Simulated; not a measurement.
Records of electronic-structure calculations.

```
Simulated STM of Pd(110)-(1x2)-Sb surface alloy
1.0
     7.78000    0.00000    0.00000
     0.00000    2.75065    0.00000
     0.00000    0.00000   22.80129
Pd Sb
9 1
Direct
  0.00000 0.00000 0.37279
  0.50000 0.00000 0.37279
  0.25000 0.50000 0.43310
  0.75000 0.50000 0.43310
  0.00000 0.00000 0.49363
  0.50000 0.00000 0.49397
  0.25124 0.50000 0.55857
  0.74876 0.50000 0.55857
  0.00000 0.00000 0.61362
  0.50000 0.00000 0.61566
# method: plane-wave DFT, PBE-D3(BJ), built-in PAW; Tersoff-Hamann images (and 1 further level or step)
# program: unnamed code
# settings of one run: cutoff 420 eV, 8×22×1 k-mesh, Fermi-Dirac occupations, smearing width 0.05 eV, surface Pd(110)-(1x2)-Sb surface alloy, biases (-0.05, -0.4, -1.2, 0.05, 0.4, 1.2) V, heights (3.5) Å, PAW set soft 2
# cost: 4 runs, 9 min in all on 4 threads of Arm Neoverse V1, shared host (the runs of this entry)
# notes: The program’s warnings: xc potential rough in thin density. Windows of 0.1 eV or less hold few states of the mesh, so their images are sensitive to sampling. The in-plane cell was held at the value typed in, not relaxed. Spin-orbit coupling is left out, which matters for the bands of elements this heavy.
# work function: 4.38 eV
# filled states, sample bias -0.05 V, setpoint the mean density at 3.5 Å: corrugation 0.32 Å, highest over Pd
# filled states, sample bias -0.4 V, setpoint the mean density at 3.5 Å: corrugation 0.27 Å, highest over Sb
# filled states, sample bias -1.2 V, setpoint the mean density at 3.5 Å: corrugation 0.40 Å, highest over Sb
# empty states, sample bias +0.05 V, setpoint the mean density at 3.5 Å: corrugation 0.35 Å, highest over Sb
# empty states, sample bias +0.4 V, setpoint the mean density at 3.5 Å: corrugation 0.20 Å, highest over Sb
# empty states, sample bias +1.2 V, setpoint the mean density at 3.5 Å: corrugation 0.37 Å, highest over Sb
```

[Logs are printed without paths, hosts, clocks, repeated set-up lines and the standing remarks that a program may print on its own settings, such as how far it seeks lower states.]

[Hosts, paths, dates, database ids (printed as entryN), source tags and the programs' standing remarks are cut or masked in the printed files.]
